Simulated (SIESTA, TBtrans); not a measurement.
# Transport through 15 atomic layers of Ge(001) between NiSi2(001) leads (relaxed at zero bias, lead layers held), part 2 of 3

A study of how the conductance of 15 atomic layers of Ge(001) between NiSi2(001) leads (relaxed at zero bias, lead layers held) changes with the level of theory. The current runs along the third cell vector; the first and last atoms are layers of the leads.

SIESTA 5.4.2 and TBtrans 5.4.2; PBE, numerical atomic orbitals (DZP), PseudoDojo norm-conserving files converted to PSML; other levels are named step by step (the session's first sound run).

So far. Step 2 (Relaxing the channel): The path lists 10 of the run's 11 geometries; the energy of the last one is missing from the table. From the first geometry to the last the energy changes by -0.548 eV. Step 3 (Bulk run of the lead): SIESTA lists orbital radii in bohr. The longest on the lead's atoms, 6.84 bohr, is 3.62 Å, so two such orbitals overlap up to 7.24 Å; the nearest atoms of layers two apart are 12.39 Å apart.

**4. Self-consistent junction, 0 V, case PBE, DZP, periodic**

This step: PBE, numerical atomic orbitals (DZP), PseudoDojo norm-conserving files converted to PSML; periodic run of the junction (SIESTA 5.4.2).

System of this step: 15 atomic layers of Ge(001) between NiSi2(001) leads as built, then relaxed. The cell holds 53 atoms: 12 Ni, 26 Si and 15 Ge. Cell: a = 3.847 Å, b = 3.847 Å, c = 56.728 Å, α = 90.0°, β = 90.0°, γ = 90.0°. Regions: left electrode layer, 12 atoms (4 Ni and 8 Si); scattering region, 29 atoms (4 Ni, 10 Si and 15 Ge); right electrode layer, 12 atoms (4 Ni and 8 Si). The structure's axis is c.

The junction runs as a periodic cell, and its Hamiltonian is saved for the transmission.

DEV.fdf

```
SystemLabel DEV
NumberOfAtoms 53
NumberOfSpecies 3
%block ChemicalSpeciesLabel
  1 28 Ni
  2 14 Si
  3 32 Ge
%endblock ChemicalSpeciesLabel
LatticeConstant 1.0 Ang
%block LatticeVectors
  3.846661 0.000000 0.000000
  0.000000 3.846661 0.000000
  0.000000 0.000000 56.728000
%endblock LatticeVectors
AtomicCoordinatesFormat Ang
%block AtomicCoordinatesAndAtomicSpecies
  0.000000 0.000000 0.680000 1
  1.923330 0.000000 2.040000 2
  0.000000 1.923330 2.040000 2
  1.923330 1.923330 3.400000 1
  1.923330 0.000000 4.760000 2
  0.000000 1.923330 4.760000 2
  0.000000 0.000000 6.120000 1
  1.923330 0.000000 7.480000 2
  0.000000 1.923330 7.480000 2
  1.923330 1.923330 8.840000 1
  1.923330 0.000000 10.200000 2
  0.000000 1.923330 10.200000 2
  -0.000000 -0.000000 11.523629 1
  1.923331 -0.000000 12.849845 2
  -0.000000 1.923331 12.851337 2
  1.923330 1.923330 14.188580 1
  1.923330 -0.000000 15.418354 2
  -0.000000 1.923330 15.578776 2
  -0.000000 -0.000000 17.113435 3
  1.923330 -0.000000 18.772977 3
  1.923330 1.923330 20.276914 3
  -0.000000 1.923330 21.770044 3
  -0.000000 -0.000000 23.237271 3
  1.923330 -0.000000 24.712595 3
  1.923330 1.923330 26.188139 3
  -0.000000 1.923330 27.682006 3
  -0.000000 -0.000000 29.176496 3
  1.923330 -0.000001 30.653396 3
  1.923330 1.923330 32.129228 3
  -0.000001 1.923327 33.597303 3
  0.000003 -0.000003 35.092019 3
  1.923333 -0.000001 36.595401 3
  1.923331 1.923330 38.255193 3
  1.923330 -0.000000 39.952240 2
  -0.000000 1.923330 39.789397 2
  -0.000000 0.000000 41.178598 1
  1.923330 -0.000000 42.529594 2
  0.000000 1.923330 42.527100 2
  1.923331 1.923330 43.859194 1
  1.923331 -0.000000 45.200696 2
  0.000000 1.923330 45.196765 2
  0.000000 0.000000 46.528000 1
  1.923330 0.000000 47.888000 2
  0.000000 1.923330 47.888000 2
  1.923330 1.923330 49.248000 1
  1.923330 0.000000 50.608000 2
  0.000000 1.923330 50.608000 2
  0.000000 0.000000 51.968000 1
  1.923330 0.000000 53.328000 2
  0.000000 1.923330 53.328000 2
  1.923330 1.923330 54.688000 1
  1.923330 0.000000 56.048000 2
  0.000000 1.923330 56.048000 2
%endblock AtomicCoordinatesAndAtomicSpecies
XC.Functional GGA
XC.Authors PBE
PAO.BasisSize DZP
PAO.EnergyShift 0.01 Ry
PAO.SplitNorm 0.15
Mesh.Cutoff 300 Ry
ElectronicTemperature 300 K
Spin non-polarized
MaxSCFIterations 200
SCF.MustConverge true
SCF.DM.Tolerance 0.0001
SCF.H.Tolerance 0.001 eV
SCF.Mixer.Method Pulay
SCF.Mixer.Weight 0.05
SCF.Mixer.History 10
WriteMullikenPop 1
%block kgrid.MonkhorstPack
  6 0 0 0.0
  0 6 0 0.0
  0 0 2 0.0
%endblock kgrid.MonkhorstPack
%block TS.Elecs
  Left
  Right
%endblock TS.Elecs
%block TS.Elec.Left
  HS ELEC.TSHS
  DM-init bulk
  chemical-potential Left
  semi-inf-direction -A3
  electrode-position 1
  bulk true
  Eta 0.0001 eV
  Out-of-core false
  tbt.Out-of-core false
%endblock TS.Elec.Left
%block TS.Elec.Right
  HS ELEC.TSHS
  DM-init bulk
  chemical-potential Right
  semi-inf-direction +A3
  electrode-position end -1
  bulk true
  Eta 0.0001 eV
  Out-of-core false
  tbt.Out-of-core false
%endblock TS.Elec.Right
%block TS.ChemPots
  Left
  Right
%endblock TS.ChemPots
%block TS.ChemPot.Left
  mu V/2
  contour.eq
    begin
      C-Left
      T-Left
    end
%endblock TS.ChemPot.Left
%block TS.Contour.C-Left
  part circle
  from -130.0 eV + V/2 to -10 kT + V/2
  points 40
  method g-legendre
%endblock TS.Contour.C-Left
%block TS.Contour.T-Left
  part tail
  from prev to inf
  points 10
  method g-fermi
%endblock TS.Contour.T-Left
%block TS.ChemPot.Right
  mu -V/2
  contour.eq
    begin
      C-Right
      T-Right
    end
%endblock TS.ChemPot.Right
%block TS.Contour.C-Right
  part circle
  from -130.0 eV - V/2 to -10 kT - V/2
  points 40
  method g-legendre
%endblock TS.Contour.C-Right
%block TS.Contour.T-Right
  part tail
  from prev to inf
  points 10
  method g-fermi
%endblock TS.Contour.T-Right
TS.Elecs.Neglect.Principal true
TS.Contours.Eq.Pole 2.5 eV
%block TS.Contours.nEq
  neq
%endblock TS.Contours.nEq
%block TS.Contour.nEq.neq
  part line
  from -|V|/2 - 5 kT to |V|/2 + 5 kT
  delta 0.02 eV
  method mid-rule
%endblock TS.Contour.nEq.neq
SaveElectrostaticPotential true
DM.UseSaveDM true
SolutionMethod diagon
TS.HS.Save true
```

Started as:

```sh
$ OMP_NUM_THREADS=1 mpirun -n 4 siesta DEV.fdf > periodic.scf0.out
```

Output:

```text
[set-up: chosen lines alone; mixer, timer, moment and ruler lines and repeats of a warning are left out throughout]
                           *  WELCOME TO SIESTA  *
reinit: Reading from file DEV.fdf
reinit: System Label: DEV
Semicore shell(s) with  8 electrons included in the valence for Ni
Semicore shell(s) with 10 electrons included in the valence for Ge
# WARNING: This information might be incomplete!
siesta: System type = bulk
initatomlists: Number of atoms, orbitals, and projectors:     53   836   954
redata: Spin configuration                          = none
redata: Mesh Cutoff                                 =   300.0000 Ry
redata: Max. number of SCF Iter                     =      200
Total number of electrons:   530.000000
siesta: k-grid: Number of k-points = 46
Attempting to read DM from file... Failed...
InitMesh: MESH = 48 x 48 x 600 = 1382400
InitMesh: Mesh cutoff (required, used) =   300.000   309.179 Ry
[...]
iscf     Eharris(eV)        E_KS(eV)     FreeEng(eV)     dDmax    Ef(eV) dHmax(eV)
   scf:    1   -92313.544738   -93632.479592   -93632.505989  1.606937 -2.542282136.430071
   scf:    2    45702.100235   -49264.996694   -49265.032087  0.929336 -4.176114**********
   scf:    3   -90602.806260   -94014.387748   -94014.423194  1.161655 -3.105815110.792748
   scf:    4   -94173.746053   -94119.379883   -94119.408944  0.111701 -2.984381 56.515737
   scf:    5   -93993.320251   -94101.897472   -94101.928051  0.088293 -3.124611 84.316680
   scf:    6   -94166.450572   -94195.241290   -94195.283231  0.143960 -3.404821 29.207747
   scf:    7   -94158.227890   -94199.616857   -94199.647796  0.062865 -3.513378 33.019971
   scf:    8   -94206.929567   -94204.857222   -94204.892407  0.029966 -3.581604 23.581415
   scf:    9   -94210.947303   -94212.746954   -94212.786944  0.035586 -3.583977  9.205614
   scf:   10   -94212.164520   -94213.316537   -94213.356087  0.020703 -3.586262  5.774624
   scf:   11   -94212.453783   -94213.467150   -94213.507067  0.013342 -3.580548  6.649669
   scf:   12   -94206.073467   -94211.875749   -94211.913591  0.036931 -3.588909 14.933351
   scf:   13   -94213.313408   -94212.635340   -94212.673899  0.004128 -3.589340 12.154136
   scf:   14   -94214.215761   -94214.153272   -94214.192872  0.039357 -3.615269  4.150348
   scf:   15   -94214.413525   -94214.342290   -94214.381455  0.009323 -3.618780  0.916007
   scf:   16   -94214.374602   -94214.363624   -94214.402453  0.006973 -3.621793  0.438104
   scf:   17   -94214.378113   -94214.372902   -94214.411528  0.006962 -3.624459  0.257375
   scf:   18   -94214.375124   -94214.374574   -94214.413061  0.001693 -3.624724  0.145653
   scf:   19   -94214.375821   -94214.375356   -94214.413802  0.000912 -3.624704  0.059361
   scf:   20   -94214.376394   -94214.375971   -94214.414336  0.001447 -3.624297  0.036345
   scf:   21   -94214.376107   -94214.376058   -94214.414430  0.000483 -3.624021  0.029420
   scf:   22   -94214.376333   -94214.376216   -94214.414615  0.000586 -3.622811  0.029695
   scf:   23   -94214.376275   -94214.376251   -94214.414671  0.000373 -3.622070  0.020583
   scf:   24   -94214.376267   -94214.376260   -94214.414687  0.000161 -3.621758  0.018980
   scf:   25   -94214.376283   -94214.376274   -94214.414713  0.000198 -3.621287  0.014185
   scf:   26   -94214.376288   -94214.376282   -94214.414722  0.000193 -3.620908  0.006752
   scf:   27   -94214.376282   -94214.376283   -94214.414730  0.000155 -3.620639  0.004673
   scf:   28   -94214.376285   -94214.376284   -94214.414733  0.000050 -3.620578  0.005522
   scf:   29   -94214.376281   -94214.376283   -94214.414741  0.000264 -3.620083  0.004207
   scf:   30   -94214.376275   -94214.376279   -94214.414744  0.000145 -3.619952  0.002736
   scf:   31   -94214.376276   -94214.376278   -94214.414745  0.000064 -3.619841  0.001643
   scf:   32   -94214.376275   -94214.376277   -94214.414745  0.000043 -3.619781  0.002796
   scf:   33   -94214.376275   -94214.376276   -94214.414746  0.000032 -3.619693  0.001351
   scf:   34   -94214.376275   -94214.376276   -94214.414746  0.000042 -3.619660  0.001260
   scf:   35   -94214.376276   -94214.376276   -94214.414746  0.000012 -3.619629  0.000632
SCF Convergence by DM+H criterion
max |DM_out - DM_in|         :     0.0000121652
max |H_out - H_in|      (eV) :     0.0006321074
SCF cycle converged after 35 iterations
[...]
siesta: E_KS(eV) =           -94214.3763
[...]
Max    0.788650    constrained
[...]
siesta: Final energy (eV):
siesta:  Band Struct. =  -14281.306386
siesta:       Kinetic =   54353.433765
siesta:       Hartree =   36194.337737
siesta:         Edftu =       0.000000
siesta:       Eso     =       0.000000
siesta:    Ext. field =       0.000000
siesta:         Exch. =  -16067.277729
siesta:         Corr. =    -979.091628
siesta:     Bulk bias =       0.000000
siesta:   Exch.-corr. =  -17046.369357
siesta:  Ion-electron = -126622.545133
siesta:       Ion-ion =  -41093.233288
siesta:       Ekinion =       0.000000
siesta: D3 dispersion =       0.000000
siesta:         Total =  -94214.376276
siesta:         Fermi =      -3.619629
[...]
WARNING: BASIS_ENTHALPY and BASIS_HARRIS_ENTHALPY files are deprecated. They will be removed in future releases.
[...]
Job completed
Job completed
```

It took 25 min on 4 MPI ranks of Arm Neoverse V1, shared host; peak memory 1.9 GiB.

Numbers from this step:

```
free energy  : -94214.4147 eV
Fermi energy : -3.620 eV
orbitals     : 836
lead step    : -0.02041 eV
```

This run is periodic; the leads' self-energies come in only at the next step. Counted from each run's Fermi level, the end layer's on-site energies lie 0.020 eV from those of the bulk electrode, a small step on average. The largest force on an atom between the electrode layers is 0.79 eV/Å.

**5. T(E) at 0 V, case PBE, DZP, periodic**

This step: PBE, numerical atomic orbitals (DZP), PseudoDojo norm-conserving files converted to PSML; Hamiltonian of the periodic cell between leads' self-energies (TBtrans 5.4.2).

T(E) comes from the Green function of the saved Hamiltonian with both leads attached, energy by energy.

TBT.fdf

```
TS.Voltage 0 eV
TBT.HS DEV.TSHS
%block TBT.k
  8 0 0 0.0
  0 8 0 0.0
  0 0 1 0.0
%endblock TBT.k
%block TBT.Contour.line
  from -1.02 eV to 1.02 eV
  delta 0.04 eV
  method mid-rule
%endblock TBT.Contour.line
TBT.T.Bulk true
TBT.DOS.Gf true
TBT.T.Eig 3
TBT.Elecs.Eta 0.0001 eV
%include DEV.fdf
```

Started as:

```sh
$ OMP_NUM_THREADS=1 mpirun -n 4 tbtrans TBT.fdf > periodic.tbt0.out
```

Output:

```text
[set-up: chosen lines alone; mixer, timer, moment and ruler lines and repeats of a warning are left out throughout]
                           *  WELCOME TO TBtrans  *
reinit: Reading from file TBT.fdf
reinit: System Label: DEV
tbt: Number of transport k-points = 34
tbt: Electronic temperature (reference)             =  300.0000 K
tbt: No applied bias
tbt:           >> Electrodes <<
tbt: >> Left
tbt:   Chemical shift                               =    0.000000 eV
tbt:   Electronic temperature                       =  300.000000 K
tbt:   Electrode self-energy imaginary Eta          =  0.1000E-03 eV
tbt: >> Right
tbt:   Chemical shift                               =    0.000000 eV
tbt:   Electronic temperature                       =  300.000000 K
tbt:   Electrode self-energy imaginary Eta          =  0.1000E-03 eV
ts:              >> TBtrans contour <<
 Left principal cell is perfect!
 Right principal cell is perfect!
Region (29): [A]-device
  [ 13 -- 41 ]
  [ 1 -- 12 ]
  [ 13 -- 19 ]
  [ 42 -- 53 ]
  [ 34 -- 41 ]
Region (6): [TRI] device region
tbt: [memory] sum of electrode and sparse: 29.223 MB
tbt: Estimated file size of DEV.TBT.nc: 5.579 MB
[...]
Currents (ensure entire Fermi function window):
Left -> Right, V [V] / I [A]:  0.00000     V /  0.00000     A
Left -> Right, V [V] / P [W]:  0.00000     V /  0.00000     W
```

Wall time 3.6 min (4 MPI ranks); peak memory 0.32 GiB.

Numbers from this step:

```yaml
transmission_at_the_fermi_level: 0.07135
open_channels_of_the_lead: 0.8278
conductance: 0.07065 G₀
conductance_per_area: 3.70e13 S/m²
thermopower: 39.20 μV/K
```

One spin. Transmission against energy, zero at the Fermi level:

```tsv
energy (eV)	transmission
-1.000	0.309
-0.960	0.296
-0.880	0.281
-0.840	0.266
-0.800	0.247
-0.720	0.264
-0.680	0.191
-0.640	0.165
-0.560	0.138
-0.520	0.0958
-0.440	0.128
-0.400	0.0996
-0.360	0.0928
-0.280	0.116
-0.240	0.131
-0.200	0.139
-0.120	0.108
-0.080	0.102
-0.040	0.0887
0.000	0.0713
0.040	0.0531
0.080	0.0400
0.120	0.0297
0.200	0.0248
0.240	0.0209
0.280	0.0225
0.360	0.0571
0.400	0.0742
0.440	0.0452
0.520	0.0247
0.560	0.0614
0.640	0.0578
0.680	0.0587
0.720	0.0766
0.800	0.0636
0.840	0.0762
0.880	0.157
0.960	0.161
1.000	0.229
```

At the mean Fermi level; k in fractions of b1, b2. Transmission by k:

```tsv
k1	k2	weight	t
-0.375	0	0.03125	1.65e-10
-0.25	0	0.03125	0.02137
-0.125	0	0.03125	0.6106
0	0	0.01562	1.671
0.5	0	0.01562	6.48e-10
-0.375	0.125	0.03125	8.18e-12
-0.25	0.125	0.03125	7.04e-8
-0.125	0.125	0.03125	0.07577
0	0.125	0.03125	0.6086
0.125	0.125	0.03125	0.07577
0.25	0.125	0.03125	7.04e-8
0.375	0.125	0.03125	8.18e-12
0.5	0.125	0.03125	1.36e-12
-0.375	0.25	0.03125	4.00e-5
-0.25	0.25	0.03125	5.79e-4
-0.125	0.25	0.03125	7.01e-8
0	0.25	0.03125	0.01982
0.125	0.25	0.03125	7.01e-8
0.25	0.25	0.03125	5.79e-4
0.375	0.25	0.03125	4.00e-5
0.5	0.25	0.03125	1.03e-10
-0.375	0.375	0.03125	0.01701
-0.25	0.375	0.03125	3.99e-5
-0.125	0.375	0.03125	5.37e-12
0	0.375	0.03125	2.15e-10
0.125	0.375	0.03125	5.37e-12
0.25	0.375	0.03125	3.99e-5
0.375	0.375	0.03125	0.01701
0.5	0.375	0.03125	1.57e-4
-0.375	0.5	0.03125	1.46e-4
-0.25	0.5	0.03125	4.82e-11
-0.125	0.5	0.03125	1.32e-12
0	0.5	0.01562	3.62e-10
0.5	0.5	0.01562	6.42e-4
```

Mulliken DOS an atom, one spin over height of the atomic layer and energy from the Fermi level.

Ten even steps from '_' (0.0 states/eV) to '@' (6.9 states/eV), each cell a mean:
```
________________________________________________
________________________________________________
________________________________________________
________________________________________________
________________________________________________
________________________________________________
==++@@======..__________________________________
________________________________________________
________________________________________________
________________________________________________
________________________________________________
________________________________________________
________________________________________________
________________________________________________
________________________________________________
________________________________________________
________________________________________________
________________________________________________
________________________________________________
________________________________________________
________________________________________________
________________________________________________
```
Columns: height of the atomic layer (Å) from 11.5 to 45.2 (not evenly spaced); rows upwards: energy from the Fermi level (eV) from -1 to 1.

One spin. Open channels of the lead against energy, zero at the Fermi level:

```tsv
energy (eV)	open channels of the lead
-1.000	1.30
-0.920	0.921
-0.880	0.921
-0.800	0.797
-0.720	0.797
-0.640	0.797
-0.600	0.797
-0.520	0.734
-0.440	0.905
-0.360	1.09
-0.320	1.08
-0.240	1.20
-0.160	1.39
-0.120	1.39
-0.040	1.08
0.000	0.828
0.040	0.828
0.120	0.953
0.160	1.08
0.240	1.39
0.320	1.33
0.360	1.33
0.440	1.33
0.520	1.33
0.600	1.76
0.640	1.76
0.720	1.64
0.800	1.89
0.880	2.14
0.920	2.08
1.000	2.20
```

Eigenchannel transmission against energy, zero at the Fermi level:

```tsv
energy (eV)	channel 1	channel 2	channel 3
-1.000	0.203	0.0785	0.0282
-0.920	0.173	0.0909	0.0230
-0.880	0.167	0.0940	0.0204
-0.800	0.163	0.0679	0.0161
-0.720	0.207	0.0440	0.0123
-0.640	0.126	0.0300	0.00911
-0.600	0.107	0.0258	0.00773
-0.520	0.0788	0.0154	0.00167
-0.440	0.0778	0.0461	0.00381
-0.360	0.0694	0.0202	0.00320
-0.320	0.0767	0.0173	0.00290
-0.240	0.115	0.0136	0.00262
-0.160	0.100	0.0162	0.00249
-0.120	0.0882	0.0170	0.00232
-0.040	0.0710	0.0155	0.00214
0.000	0.0561	0.0131	0.00214
0.040	0.0402	0.0108	0.00210
0.120	0.0209	0.00695	0.00184
0.160	0.0157	0.00525	0.00179
0.240	0.0159	0.00331	0.00166
0.320	0.0338	0.00249	0.00199
0.360	0.0528	0.00243	0.00183
0.440	0.0414	0.00227	0.00152
0.520	0.0219	0.00172	0.00116
0.600	0.0587	0.00119	4.0e-4
0.640	0.0561	0.00132	3.5e-4
0.720	0.0752	0.00113	2.8e-4
0.800	0.0625	9.5e-4	2.3e-4
0.880	0.155	0.00124	4.0e-4
0.920	0.126	0.00152	3.7e-4
1.000	0.213	0.0151	4.1e-4
```

The conductance is 0.0706 G0. The largest eigenchannels at the Fermi level pass 0.056, 0.013 and 0.0021 (means over the transverse mesh). The thermopower is positive, since T(E) falls through the Fermi level. By hand: With G0 = 2e²/h = 77.48 µS, G = 0.0706 × 77.48 µS = 5.47 µS, a resistance of 183 kΩ a cell. Mott's formula S = −(π²k²T/3e) d ln T/dE has the factor 7.33 µV/K × eV at 300 K; T(−0.05 eV) = 0.09188 and T(+0.05 eV) = 0.04983 give a slope of -6.12 per eV and S ≈ 44.8 µV/K, against 39.2 from the full integral. Per area that is a resistance of 0.0270 Ω µm², or 25.0 fΩ m² once the contact resistance of the lead's 0.9326 channels (thermal mean) is taken off.

[end of part 2 of 3]

[Logs are printed without paths, hosts, clocks, repeated set-up lines and the standing remarks that a program may print on its own settings, such as how far it seeks lower states.]

[Hosts, paths, dates, database ids (printed as entryN), source tags and the programs' standing remarks are cut or masked in the printed files.]

[The hand estimate by Mott's formula is printed only where it lies within 25 % of the full integral.]
